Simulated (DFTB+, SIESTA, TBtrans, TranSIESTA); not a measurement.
# Green-function transport: Al chain with one N atom in line (relaxed at zero bias, lead layers held), part 3 of 4

A study of how the conductance of Al chain with one N atom in line (relaxed at zero bias, lead layers held) changes with the level of theory. The current runs along the third cell vector; the first and last atoms are layers of the leads.

SIESTA 5.4.2, TranSIESTA 5.4.2, TBtrans 5.4.2, DFTB+ 25.1 and DFTB+ 25.1, with a numpy script; PBE, numerical atomic orbitals (DZP), PseudoDojo norm-conserving files converted to PSML; other levels are named step by step (the session's first sound run).

So far. Step 3 (One principal layer of the lead): SIESTA lists orbital radii in bohr. The longest on the lead's atoms, 7.97 bohr, is 4.22 Å, so two such orbitals overlap up to 8.43 Å; the nearest atoms of layers two apart are 12.00 Å apart. The projectors of the pseudopotentials let the Hamiltonian reach a little farther than the overlap. Step 4 (Self-consistent junction, 0 V, case PBE, DZP): The open region is not held to a fixed charge; it ends 0.013 electron under neutrality, which is small.

## Step 5: Transmission at zero bias, case PBE, DZP

This step: PBE, numerical atomic orbitals (DZP), PseudoDojo norm-conserving files converted to PSML; open system by non-equilibrium Green functions (TBtrans 5.4.2).

T(E) comes from the Green function of the saved Hamiltonian with both leads attached, energy by energy.

TBT.fdf reads:

```
TS.Voltage 0 eV
%block TBT.k
  1 0 0 0.0
  0 1 0 0.0
  0 0 1 0.0
%endblock TBT.k
%block TBT.Contour.line
  from -2.0125 eV to 2.0125 eV
  delta 0.025 eV
  method mid-rule
%endblock TBT.Contour.line
TBT.T.Bulk true
TBT.DOS.Gf true
TBT.T.Eig 3
TBT.Elecs.Eta 0.0001 eV
TBT.DOS.A true
TBT.Current.Orb true
%include DEV.fdf
```

Run with:

```sh
$ OMP_NUM_THREADS=1 tbtrans TBT.fdf > dzp.tbt0.out
```

Log:

```text
[set-up: chosen lines alone; mixer, timer, moment and ruler lines and repeats of a warning are left out throughout]
                           *  WELCOME TO TBtrans  *
reinit: Reading from file TBT.fdf
reinit: System Label: DEV
tbt: Number of transport k-points = 1
tbt: Electronic temperature (reference)             =  300.0000 K
tbt: No applied bias
tbt:           >> Electrodes <<
tbt: >> Left
tbt:   Chemical shift                               =    0.000000 eV
tbt:   Electronic temperature                       =  300.000000 K
tbt:   Electrode self-energy imaginary Eta          =  0.1000E-03 eV
tbt: >> Right
tbt:   Chemical shift                               =    0.000000 eV
tbt:   Electronic temperature                       =  300.000000 K
tbt:   Electrode self-energy imaginary Eta          =  0.1000E-03 eV
ts:              >> TBtrans contour <<
 Left principal cell is perfect!
 Right principal cell is perfect!
Region (5): [A]-device
  [ 5 -- 9 ]
  [ 1 -- 4 ]
  [ 5 -- 8 ]
  [ 10 -- 13 ]
  [ 6 -- 9 ]
Region (2): [TRI] device region
tbt: [memory] sum of electrode and sparse: 716.863 kB
tbt: Estimated file size of DEV.TBT.nc: 2.621 MB
[...]
Currents (ensure entire Fermi function window):
Left -> Right, V [V] / I [A]:  0.00000     V /  0.00000     A
Left -> Right, V [V] / P [W]:  0.00000     V /  0.00000     W
```

Wall time 5.3 s (1 MPI rank of Intel Xeon Platinum 8259CL at 2.50GHz (Skylake/Cascade Lake), shared host); peak memory 0.19 GiB.

Numbers from this step:

* transmission at the Fermi level: 0.5229
* open channels of the lead: 1.998
* conductance: 0.5227 G₀
* thermopower: 1.506 μV/K

One spin; set to 0 where a lead has no channel. Table of transmission by energy, zero at the Fermi level:

| energy (eV) | transmission |
| --- | --- |
| -2.000 | 0.143 |
| -1.800 | 0.108 |
| -1.600 | 0.0711 |
| -1.400 | 0.0299 |
| -1.200 | 0 |
| -1.000 | 0 |
| -0.800 | 0 |
| -0.600 | 0 |
| -0.400 | 0 |
| -0.200 | 0.527 |
| 0.000 | 0.523 |
| 0.200 | 0.501 |
| 0.400 | 0.489 |
| 0.600 | 0.487 |
| 0.800 | 0.493 |
| 1.000 | 1.46 |
| 1.075 | 1.51 |
| 1.200 | 1.47 |
| 1.400 | 1.37 |
| 1.600 | 1.29 |
| 1.800 | 1.24 |
| 2.000 | 1.20 |

Mulliken DOS an atom, one spin over height of the atomic layer and energy from the Fermi level.

log10 of the mean of each cell in states/eV. Values, 12 rows by 5 columns:
```
-0.7 -0.3 -1.0 -0.3 -0.7
-0.6 -0.3 -1.0 -0.3 -0.6
-0.5 -0.3 -1.0 -0.3 -0.5
-0.5 -0.4 -1.1 -0.4 -0.5
-0.3 -0.4 -1.2 -0.4 -0.3
-0.1 -0.4 -1.2 -0.4 -0.1
 0.0 -0.4 -1.2 -0.4  0.0
-0.9 -1.3 -2.4 -1.3 -0.9
-4.1 -5.0 -5.4 -5.0 -4.1
-2.2 -2.4 -2.7 -2.4 -2.2
-1.3 -1.4 -1.7 -1.4 -1.3
-1.1 -1.2 -1.5 -1.2 -1.1
```
Columns: height of the atomic layer (Å) from 10.8 to 19.1 (not evenly spaced); rows upwards: energy from the Fermi level (eV) from -2 to 2.

One spin. The open channels of the lead by energy, zero at the Fermi level:

energy (eV), open channels of the lead and a bar:
```
   -2.000       1.00 ##########
   -1.900       1.00 ##########
   -1.800       1.00 ##########
   -1.700       1.00 ##########
   -1.600       1.00 ##########
   -1.500       1.00 ##########
   -1.400       1.00 ##########
   -1.300       1.00 ##########
   -1.200       0.00 
   -1.100       0.00 
   -1.000       0.00 
   -0.900       0.00 
   -0.800       0.00 
   -0.700       0.00 
   -0.600       0.00 
   -0.500       0.00 
   -0.400       0.00 
   -0.300       2.00 ####################
   -0.200       2.00 ####################
   -0.100       2.00 ####################
    0.000       2.00 ####################
    0.100       2.00 ####################
    0.200       2.00 ####################
    0.300       2.00 ####################
    0.400       2.00 ####################
    0.500       2.00 ####################
    0.600       2.00 ####################
    0.700       2.00 ####################
    0.800       2.00 ####################
    0.900       2.99 ##############################
    1.000       3.00 ##############################
    1.100       3.00 ##############################
    1.200       3.00 ##############################
    1.300       3.00 ##############################
    1.400       3.00 ##############################
    1.500       3.00 ##############################
    1.600       3.00 ##############################
    1.700       3.00 ##############################
    1.800       3.00 ##############################
    1.900       3.00 ##############################
    2.000       3.00 ##############################
```

One spin; device region. Density of states, device against energy, zero at the Fermi level; read off at these points:

| energy (eV) | density of states, device (states/eV) |
| --- | --- |
| -2.00 | 0.334 |
| -1.90 | 0.317 |
| -1.80 | 0.296 |
| -1.70 | 0.273 |
| -1.60 | 0.244 |
| -1.50 | 0.208 |
| -1.40 | 0.160 |
| -1.30 | 0.0784 |
| -1.20 | 2.1e-4 |
| -1.10 | 1.9e-4 |
| -1.00 | 1.9e-4 |
| -0.90 | 1.9e-4 |
| -0.80 | 2.0e-4 |
| -0.70 | 2.1e-4 |
| -0.60 | 2.6e-4 |
| -0.50 | 4.1e-4 |
| -0.40 | 0.00234 |
| -0.30 | 3.44 |
| -0.20 | 3.24 |
| -0.10 | 2.94 |
| 0.00 | 2.66 |
| 0.10 | 2.42 |
| 0.20 | 2.21 |
| 0.30 | 2.02 |
| 0.40 | 1.86 |
| 0.50 | 1.72 |
| 0.60 | 1.60 |
| 0.70 | 1.49 |
| 0.80 | 1.40 |
| 0.90 | 1.48 |
| 0.98 | 1.95 |
| 1.00 | 1.94 |
| 1.10 | 1.87 |
| 1.20 | 1.78 |
| 1.30 | 1.70 |
| 1.40 | 1.63 |
| 1.50 | 1.57 |
| 1.60 | 1.52 |
| 1.70 | 1.47 |
| 1.80 | 1.44 |
| 1.90 | 1.40 |
| 2.00 | 1.38 |

The eigenchannel transmission by energy, zero at the Fermi level:

| energy (eV) | channel 1 | channel 2 | channel 3 |
| --- | --- | --- | --- |
| -2.000 | 0.143 | 2.5e-11 | 1.3e-12 |
| -1.900 | 0.126 | 2.5e-11 | 1.3e-12 |
| -1.800 | 0.108 | 2.5e-11 | 1.3e-12 |
| -1.700 | 0.0901 | 2.5e-11 | 1.3e-12 |
| -1.600 | 0.0711 | 2.6e-11 | 1.3e-12 |
| -1.500 | 0.0511 | 2.6e-11 | 1.3e-12 |
| -1.400 | 0.0299 | 2.6e-11 | 1.3e-12 |
| -1.300 | 0.00708 | 2.6e-11 | 1.3e-12 |
| -1.200 | 3.4e-9 | 2.3e-11 | 1.2e-12 |
| -1.100 | 1.0e-9 | 2.0e-11 | 1.2e-12 |
| -1.000 | 5.5e-10 | 1.7e-11 | 1.2e-12 |
| -0.900 | 3.9e-10 | 1.5e-11 | 2.8e-12 |
| -0.800 | 3.2e-10 | 1.4e-11 | 7.2e-12 |
| -0.700 | 2.8e-10 | 2.3e-11 | 2.3e-11 |
| -0.600 | 2.6e-10 | 1.0e-10 | 1.0e-10 |
| -0.500 | 8.1e-10 | 8.1e-10 | 2.6e-10 |
| -0.400 | 6.9e-8 | 6.9e-8 | 2.7e-10 |
| -0.300 | 0.221 | 0.221 | 2.9e-10 |
| -0.200 | 0.264 | 0.264 | 3.2e-10 |
| -0.100 | 0.266 | 0.266 | 3.7e-10 |
| 0.000 | 0.261 | 0.261 | 4.5e-10 |
| 0.100 | 0.256 | 0.256 | 5.9e-10 |
| 0.200 | 0.251 | 0.251 | 8.2e-10 |
| 0.300 | 0.247 | 0.247 | 1.3e-9 |
| 0.400 | 0.245 | 0.245 | 2.2e-9 |
| 0.500 | 0.243 | 0.243 | 4.5e-9 |
| 0.600 | 0.244 | 0.244 | 1.2e-8 |
| 0.700 | 0.245 | 0.245 | 5.8e-8 |
| 0.800 | 0.247 | 0.247 | 1.6e-6 |
| 0.900 | 0.249 | 0.249 | 0.0382 |
| 1.000 | 0.952 | 0.253 | 0.253 |
| 1.100 | 0.995 | 0.257 | 0.257 |
| 1.200 | 0.946 | 0.261 | 0.261 |
| 1.300 | 0.884 | 0.266 | 0.266 |
| 1.400 | 0.826 | 0.271 | 0.271 |
| 1.500 | 0.773 | 0.276 | 0.276 |
| 1.600 | 0.727 | 0.282 | 0.282 |
| 1.700 | 0.687 | 0.287 | 0.287 |
| 1.800 | 0.651 | 0.293 | 0.293 |
| 1.900 | 0.619 | 0.298 | 0.298 |
| 2.000 | 0.591 | 0.303 | 0.303 |

The conductance is 0.523 G0. The largest eigenchannels at the Fermi level pass 0.26 and 0.26. By hand: With G0 = 2e²/h = 77.48 µS, G = 0.523 × 77.48 µS = 40.5 µS, a resistance of 24.7 kΩ. Mott's formula S = −(π²k²T/3e) d ln T/dE has the factor 7.33 µV/K × eV at 300 K; T(−0.05 eV) = 0.5285 and T(+0.05 eV) = 0.5169 give a slope of -0.222 per eV and S ≈ 1.63 µV/K, against 1.51 from the full integral. The shot noise follows from the channels: F = ΣT(1 − T)/ΣT = 0.386 / 0.523 = 0.74.

## Step 6: Self-consistent junction, 0 V, case basis SZP

This step: PBE, numerical atomic orbitals (SZP), PseudoDojo norm-conserving files converted to PSML; open system by non-equilibrium Green functions (TranSIESTA 5.4.2).

Changed here: basis SZP. A smaller basis is cheaper as a rule and a larger one more complete; the conductance shows what that is worth. The electrode was run again at this level first.

DEV.fdf reads:

```
SystemLabel DEV
NumberOfAtoms 13
NumberOfSpecies 2
%block ChemicalSpeciesLabel
  1 13 Al
  2 7 N
%endblock ChemicalSpeciesLabel
LatticeConstant 1.0 Ang
%block LatticeVectors
  9.000000 0.000000 0.000000
  0.000000 9.000000 0.000000
  0.000000 0.000000 29.862600
%endblock LatticeVectors
AtomicCoordinatesFormat Ang
%block AtomicCoordinatesAndAtomicSpecies
  4.500000 4.500000 1.200000 1
  4.500000 4.500000 3.600000 1
  4.500000 4.500000 6.000000 1
  4.500000 4.500000 8.400000 1
  4.500000 4.500000 10.765700 1
  4.500000 4.500000 13.210329 1
  4.500000 4.500000 14.931300 2
  4.500000 4.500000 16.652271 1
  4.500000 4.500000 19.096900 1
  4.500000 4.500000 21.462600 1
  4.500000 4.500000 23.862600 1
  4.500000 4.500000 26.262600 1
  4.500000 4.500000 28.662600 1
%endblock AtomicCoordinatesAndAtomicSpecies
XC.Functional GGA
XC.Authors PBE
PAO.BasisSize SZP
PAO.EnergyShift 0.01 Ry
PAO.SplitNorm 0.15
Mesh.Cutoff 300 Ry
ElectronicTemperature 300 K
Spin non-polarized
MaxSCFIterations 200
SCF.MustConverge true
SCF.DM.Tolerance 0.002
SCF.H.Tolerance 0.03 eV
TS.SCF.DM.Tolerance 0.0001
TS.SCF.H.Tolerance 2.205e-04 Ry
SCF.Mixer.Method Pulay
SCF.Mixer.Weight 0.1
SCF.Mixer.History 10
WriteMullikenPop 1
%block kgrid.MonkhorstPack
  1 0 0 0.0
  0 1 0 0.0
  0 0 6 0.0
%endblock kgrid.MonkhorstPack
%block TS.Elecs
  Left
  Right
%endblock TS.Elecs
%block TS.Elec.Left
  HS ELEC.TSHS
  chemical-potential Left
  semi-inf-direction -A3
  electrode-position 1
  bulk true
  Eta 0.0001 eV
  Out-of-core true
  tbt.Out-of-core false
%endblock TS.Elec.Left
%block TS.Elec.Right
  HS ELEC.TSHS
  chemical-potential Right
  semi-inf-direction +A3
  electrode-position end -1
  bulk true
  Eta 0.0001 eV
  Out-of-core true
  tbt.Out-of-core false
%endblock TS.Elec.Right
%block TS.ChemPots
  Left
  Right
%endblock TS.ChemPots
%block TS.ChemPot.Left
  mu V/2
  contour.eq
    begin
      C-Left
      T-Left
    end
%endblock TS.ChemPot.Left
%block TS.Contour.C-Left
  part circle
  from -40.0 eV + V/2 to -10 kT + V/2
  points 25
  method g-legendre
%endblock TS.Contour.C-Left
%block TS.Contour.T-Left
  part tail
  from prev to inf
  points 10
  method g-fermi
%endblock TS.Contour.T-Left
%block TS.ChemPot.Right
  mu -V/2
  contour.eq
    begin
      C-Right
      T-Right
    end
%endblock TS.ChemPot.Right
%block TS.Contour.C-Right
  part circle
  from -40.0 eV - V/2 to -10 kT - V/2
  points 25
  method g-legendre
%endblock TS.Contour.C-Right
%block TS.Contour.T-Right
  part tail
  from prev to inf
  points 10
  method g-fermi
%endblock TS.Contour.T-Right
TS.Elecs.Neglect.Principal true
TS.Contours.Eq.Pole 2.5 eV
%block TS.Contours.nEq
  neq
%endblock TS.Contours.nEq
%block TS.Contour.nEq.neq
  part line
  from -|V|/2 - 5 kT to |V|/2 + 5 kT
  delta 0.02 eV
  method mid-rule
%endblock TS.Contour.nEq.neq
Diag.ParallelOverK true
SaveElectrostaticPotential true
DM.UseSaveDM true
SolutionMethod transiesta
TS.Voltage 0 eV
TS.SCF.dQ.Converge false
TS.Contours.nEq.Eta 0.005 eV
```

Run with:

```sh
$ OMP_NUM_THREADS=1 siesta DEV.fdf > szp.scf0.out
```

Log:

```text
[...]
initatomlists: Number of atoms, orbitals, and projectors:     13   117   224
siesta: k-grid: Number of k-points = 4
ts: Voltage                                         =    0.0000 Volts
Attempting to read DM, EDM from TSDE file... Failed...
Attempting to read DM from file... Failed...
InitMesh: MESH = 96 x 96 x 320 = 2949120
[...]
iscf     Eharris(eV)        E_KS(eV)     FreeEng(eV)     dDmax    Ef(eV) dHmax(eV)
[...]
ts-scf:    7    -1244.565011    -1244.507049    -1244.507049  0.001258 -4.459255  0.009089
[...]
mix: Pulay -- inversion failed, > SVD [rank/size] 6 / 8
ts-q:    15.745    10.884     1.193    10.884     1.193 -0.243E-02
ts-scf:   10    -1244.517002    -1244.521573    -1244.521573  0.000053 -4.459255  0.000264
[...]
SCF Convergence by DM+H criterion
max |DM_out - DM_in|         :     0.0000529731
max |H_out - H_in|      (eV) :     0.0002639753
     Q(TS) - Q(dev)          :    -0.0024308551
SCF cycle converged after 10 iterations
Total charge                  [Q]  :     40.99757
Excess charge                [dQ]  : -2.43086E-03
siesta:         Total =   -1010.355712
siesta:         Fermi =      -4.459255
dhscf: Vacuum level (max, mean) =   -0.006702   -0.118025 eV
Job completed
```

Elapsed: 2.5 min, on 1 MPI rank; peak memory 0.66 GiB.

Numbers from this step:

```
orbitals                         : 117
excess charge of the open region : -0.00243 e
```

The open region is not held to a fixed charge; it ends 0.0024 electron under neutrality, which is small.

## Step 7: Transmission at zero bias, case basis SZP

This step: PBE, numerical atomic orbitals (SZP), PseudoDojo norm-conserving files converted to PSML; open system by non-equilibrium Green functions (TBtrans 5.4.2).

TBT.fdf is that of step 5.

Run with:

```sh
$ OMP_NUM_THREADS=1 tbtrans TBT.fdf > szp.tbt0.out
```

Log:

```text
[set-up: chosen lines alone; mixer, timer, moment and ruler lines and repeats of a warning are left out throughout]
                           *  WELCOME TO TBtrans  *
reinit: Reading from file TBT.fdf
reinit: System Label: DEV
tbt: Number of transport k-points = 1
tbt: Electronic temperature (reference)             =  300.0000 K
tbt: No applied bias
tbt:           >> Electrodes <<
tbt: >> Left
tbt:   Chemical shift                               =    0.000000 eV
tbt:   Electronic temperature                       =  300.000000 K
[...]
tbt:   Chemical shift                               =    0.000000 eV
tbt:   Electronic temperature                       =  300.000000 K
tbt:   Electrode self-energy imaginary Eta          =  0.1000E-03 eV
ts:              >> TBtrans contour <<
 Left principal cell is perfect!
 Right principal cell is perfect!
Region (5): [A]-device
  [ 5 -- 9 ]
  [ 1 -- 4 ]
  [ 5 -- 8 ]
  [ 10 -- 13 ]
  [ 6 -- 9 ]
Region (2): [TRI] device region
tbt: [memory] sum of electrode and sparse: 377.035 kB
tbt: Estimated file size of DEV.TBT.nc: 1.337 MB
[...]
Currents (ensure entire Fermi function window):
Left -> Right, V [V] / I [A]:  0.00000     V /  0.00000     A
Left -> Right, V [V] / P [W]:  0.00000     V /  0.00000     W
```

It took 1.9 s on 1 MPI rank; peak memory 0.19 GiB.

One spin; set to 0 where a lead has no channel. Transmission against energy, zero at the Fermi level:

| energy (eV) | transmission |
| --- | --- |
| -2.000 | 0.127 |
| -1.800 | 0.0951 |
| -1.600 | 0.0612 |
| -1.400 | 0.0241 |
| -1.200 | 0 |
| -1.000 | 0 |
| -0.800 | 0 |
| -0.600 | 0 |
| -0.400 | 0 |
| -0.200 | 0.511 |
| 0.000 | 0.508 |
| 0.200 | 0.475 |
| 0.400 | 0.453 |
| 0.600 | 0.442 |
| 0.800 | 0.441 |
| 0.950 | 1.44 |
| 1.000 | 1.42 |
| 1.200 | 1.28 |
| 1.400 | 1.18 |
| 1.600 | 1.11 |
| 1.800 | 1.07 |
| 2.000 | 1.05 |

The conductance is 0.507 G0, 3.0 % under that of the case PBE, DZP. The largest eigenchannels at the Fermi level pass 0.25 and 0.25.

## Step 8: The junction as a periodic cell

This step: GFN1-xTB Hamiltonian of the periodic cell between leads' self-energies (DFTB+ 25.1).

Changed here: GFN1-xTB. A cheaper Hamiltonian on the same geometry shows what the approximation costs. The periodic cell gives self-consistent charges, from which the Hamiltonian is then written out; one principal layer of the lead was run in the same way.

dftb_in.hsd reads:

```
Geometry = GenFormat {
  <<< "geo.gen"
}
Hamiltonian = xTB {
  Method = "GFN1-xTB"
  SccTolerance = 1e-06
  MaxSccIterations = 300
  Mixer = Broyden {
    MixingParameter = 0.1
  }
  Filling = Fermi {
    Temperature [K] = 300
  }
  KPointsAndWeights = SupercellFolding {
    1 0 0
    0 1 0
    0 0 2
    0.0 0.0 0.0
  }
}
Options {
  WriteChargesAsText = Yes
}
Analysis {
  MullikenAnalysis = Yes
  PrintForces = Yes
}
ParserOptions {
  ParserVersion = 14
}
```

geo.gen reads:

```
13 S
  Al N
   1 1     4.500000     4.500000     1.200000
   2 1     4.500000     4.500000     3.600000
   3 1     4.500000     4.500000     6.000000
   4 1     4.500000     4.500000     8.400000
   5 1     4.500000     4.500000    10.765700
   6 1     4.500000     4.500000    13.210329
   7 2     4.500000     4.500000    14.931300
   8 1     4.500000     4.500000    16.652271
   9 1     4.500000     4.500000    19.096900
  10 1     4.500000     4.500000    21.462600
  11 1     4.500000     4.500000    23.862600
  12 1     4.500000     4.500000    26.262600
  13 1     4.500000     4.500000    28.662600
  0.0 0.0 0.0
  9.000000 0.000000 0.000000
  0.000000 9.000000 0.000000
  0.000000 0.000000 29.862600
```

Run with:

```sh
$ OMP_NUM_THREADS=1 dftb+ > dftb.out
```

Log:

```text
|  DFTB+ development version (commit: a23bfb2)
[...]
WARNING!
-> Dipole printed for extended system : value printed is not well defined
[...]
Mode:                        Static calculation
Self consistent charges:     Yes
SCC-tolerance:                 0.100000E-05
Max. scc iterations:                    300
[...]
Electronic solver:           Relatively robust
Mixer:                       Broyden mixer
[...]
-> parametrization:          GFN1-xTB
-> repulsion:                Yes
-> dispersion:               Yes
-> halogen bonding:          Yes
-> electrostatics:           Yes
   -> isotropic:             Yes
   -> anisotropic:           No
   -> third-order:           Yes
[...]
Included shells:            Al:  s, p, d
                             N:  s, p
[...]
***  Geometry step: 0
 iSCC Total electronic   Diff electronic      SCC error
    1   -0.17456146E+02    0.00000000E+00    0.22684118E+01
    2   -0.17625708E+02   -0.17456146E+02    0.18277761E+01
    3   -0.17819986E+02   -0.16956198E+00    0.36226195E+00
    4   -0.17842108E+02   -0.19427880E+00    0.30741522E+00
    5   -0.16618688E+02   -0.22122185E-01    0.84723019E+00
    6   -0.17297013E+02    0.12234203E+01    0.14509765E+01
    7   -0.17718245E+02   -0.67832476E+00    0.31205649E+00
    8   -0.17822566E+02   -0.42123153E+00    0.16260079E+00
    9   -0.17698603E+02   -0.10432174E+00    0.41812672E+00
   10   -0.17823766E+02    0.12396333E+00    0.15943392E+00
   11   -0.17850473E+02   -0.12516309E+00    0.66536202E-01
   12   -0.17855320E+02   -0.26707150E-01    0.56588590E-01
   13   -0.17856343E+02   -0.48470654E-02    0.54830504E-01
   14   -0.17856460E+02   -0.10229179E-02    0.53957719E-01
   15   -0.17856560E+02   -0.11660521E-03    0.53141809E-01
   16   -0.17857181E+02   -0.99945920E-04    0.42976866E-01
   17   -0.17858230E+02   -0.62112558E-03    0.13473993E-01
   18   -0.17858289E+02   -0.10496353E-02    0.81648155E-02
   19   -0.17858299E+02   -0.58949471E-04    0.65916303E-02
[...]
20   -0.17858313E+02   -0.91216799E-05    0.12947776E-02
   21   -0.17858313E+02   -0.14318160E-04    0.46846922E-03
   22   -0.17858311E+02   -0.17683526E-08    0.33289601E-03
   23   -0.17858312E+02    0.15578266E-05    0.24531165E-03
   24   -0.17858312E+02   -0.23105776E-06    0.12264259E-03
   25   -0.17858312E+02   -0.60415852E-06    0.61220732E-04
   26   -0.17858312E+02   -0.14169871E-06    0.42872324E-04
   27   -0.17858312E+02   -0.14718722E-07    0.28894794E-04
   28   -0.17858312E+02   -0.38951633E-07    0.21739026E-05
   29   -0.17858312E+02   -0.51669069E-07    0.12664218E-05
[...]
30   -0.17858312E+02    0.27137013E-08    0.66090033E-06
Total Energy:                      -17.7562317717 H         -483.1717 eV
Extrapolated to 0K:                -17.7584855692 H         -483.2330 eV
Total Mermin free energy:          -17.7607393666 H         -483.2943 eV
```

Numbers from this step:

| Quantity | Value |
| --- | --- |
| Fermi energy | -6.627 eV |

(Part 3 of 4 ends here.)

[Logs are printed without paths, hosts, clocks, repeated set-up lines and the standing remarks that a program may print on its own settings, such as how far it seeks lower states.]

[Hosts, paths, dates, database ids (printed as entryN), source tags and the programs' standing remarks are cut or masked in the printed files.]

[The hand estimate by Mott's formula is printed only where it lies within 25 % of the full integral.]
